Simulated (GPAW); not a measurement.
Consider AlN (wurtzite (AlN)1-x(InN)x, x = 0, P6_3mc).

```xyz
16
Lattice="6.2240 0.0000 0.0000 0.0000 5.3901 0.0000 0.0000 0.0000 4.9820" Properties=species:S:1:pos:R:3 pbc="T T T"
Al    0.0000    5.3899    0.0045
N     0.0000    1.7957    0.5928
Al    0.0000    1.7967    2.4954
N     0.0000    5.3901    3.0842
Al    1.5560    2.6949    0.0045
N     1.5561    4.4907    0.5928
Al    1.5560    4.4918    2.4954
N     1.5561    2.6951    3.0842
Al    3.1120    5.3900    0.0045
N     3.1120    1.7957    0.5928
Al    3.1120    1.7967    2.4954
N     3.1120    5.3901    3.0842
Al    4.6680    2.6949    0.0045
N     4.6679    4.4907    0.5928
Al    4.6680    4.4918    2.4954
N     4.6679    2.6951    3.0842
```

Absorber: atom 2, with 3 Al at 1.89 Å and 1 Al at 1.90 Å (tetrahedral). Method: GPAW, LDA, excited-electron core hole (neutral cell), 16-atom cell with 5.0 Å between holes, 4×4×4 k points, dipole transitions, Gaussian full width 0.9 eV up to 4 eV, rising linearly to 3.5 eV at 25 eV.

Predict the near-edge structure at the N K edge.

Main maxima up to 23 eV above the zero (height): 2.3 eV (1.89), 4.8 eV (2.32), 7.0 eV (2.09), 10.9 eV (0.68) and 20.8 eV (1.14). A K edge sees empty p states on the absorber. The total-energy difference is 403.58 eV. One term is added: -7.76 eV, since the hole is spin-paired here and a spin-polarised one costs that much less in the free atom (computed apart). The photon energy is then 395.82 eV. The functional leaves an error in such absolute values: in the free atom LDA prices this hole 3.5 eV below PBE (computed apart), and PBE is itself good to a few eV.

The N K spectrum (energy from the bottom of the conduction band, which holds the excited electron; intensity scaled to a mean of 1 over the first 20 eV; polarised curves are means over the symmetry-equivalent atoms):

```
E (eV)  isotropic  ε ⊥ c  ε ∥ c
  -2.0       0.00   0.00   0.00
  -1.5       0.00   0.00   0.00
  -1.0       0.00   0.00   0.00
  -0.5       0.00   0.00   0.00
   0.0       0.01   0.01   0.00
   0.5       0.05   0.06   0.04
   1.0       0.29   0.27   0.33
   1.5       0.99   0.92   1.11
   2.0       1.76   1.73   1.81
   2.5       1.84   1.80   1.94
   3.0       1.55   1.47   1.72
   3.5       1.38   1.43   1.29
   4.0       1.55   1.78   1.10
   4.5       2.13   2.44   1.52
   5.0       2.27   2.41   1.99
   5.5       1.84   1.81   1.91
   6.0       1.55   1.49   1.69
   6.5       1.78   1.58   2.18
   7.0       2.09   1.84   2.58
   7.5       1.84   1.66   2.21
   8.0       1.33   1.25   1.48
   8.5       0.92   0.97   0.80
   9.0       0.68   0.81   0.42
   9.5       0.59   0.73   0.30
  10.0       0.60   0.73   0.35
  10.5       0.66   0.76   0.47
  11.0       0.68   0.71   0.62
  11.5       0.63   0.60   0.69
  12.0       0.53   0.48   0.65
  12.5       0.43   0.38   0.54
  13.0       0.37   0.33   0.46
  13.5       0.38   0.35   0.45
  14.0       0.43   0.41   0.46
  14.5       0.47   0.47   0.48
  15.0       0.49   0.49   0.49
  15.5       0.50   0.49   0.52
  16.0       0.53   0.50   0.58
  16.5       0.59   0.55   0.67
  17.0       0.70   0.66   0.78
  17.5       0.82   0.79   0.87
  18.0       0.93   0.93   0.93
  18.5       1.01   1.03   0.96
  19.0       1.06   1.11   0.97
  19.5       1.10   1.16   0.98
  20.0       1.12   1.19   0.99
  20.5       1.14   1.21   0.99
  21.0       1.14   1.21   1.00
  21.5       1.12   1.17   1.01
  22.0       1.06   1.09   1.01
  22.5       0.98   0.98   0.99
  23.0       0.89   0.86   0.96
  23.5       0.80   0.74   0.92
```

The holes are only 5.0 Å apart, so the shape is probably not converged with cell size; no larger cell was run here. The mesh is coarse (0.32 Å⁻¹ between points), so small maxima may be mesh ripples.

Run times and hardware (GPAW, LDA, AlN, 16 atoms, cutoff 500 eV), all on 4 MPI ranks of Arm Neoverse V2, shared host:

| run | k-mesh | spectrum's k-mesh | empty bands | core hole | wall time |
| --- | --- | --- | --- | --- | --- |
| SCF | 4×5×5 | – | – | – | 34 s |
| core-level spectrum | 3×3×3 | 4×4×4 | 87 | XCH | 80 s |

[Banner, clock and machine lines of the logs are left out without a mark of their own.]

[Logs are printed without paths, hosts, clocks, repeated set-up lines and the standing remarks that a program may print on its own settings, such as how far it seeks lower states.]

[Hosts, paths, dates, database ids (printed as entryN), source tags and the programs' standing remarks are cut or masked in the printed files.]

[Lists of maxima count a maximum above −3 eV only where it reaches 4 % of the highest in the window and stands out from its surroundings by 2 % of it (1.5 % where it reaches 55 %); shoulders and weaker maxima are passed over, and of the rest the first, up to two pre-edge ones and the few strongest are named.]
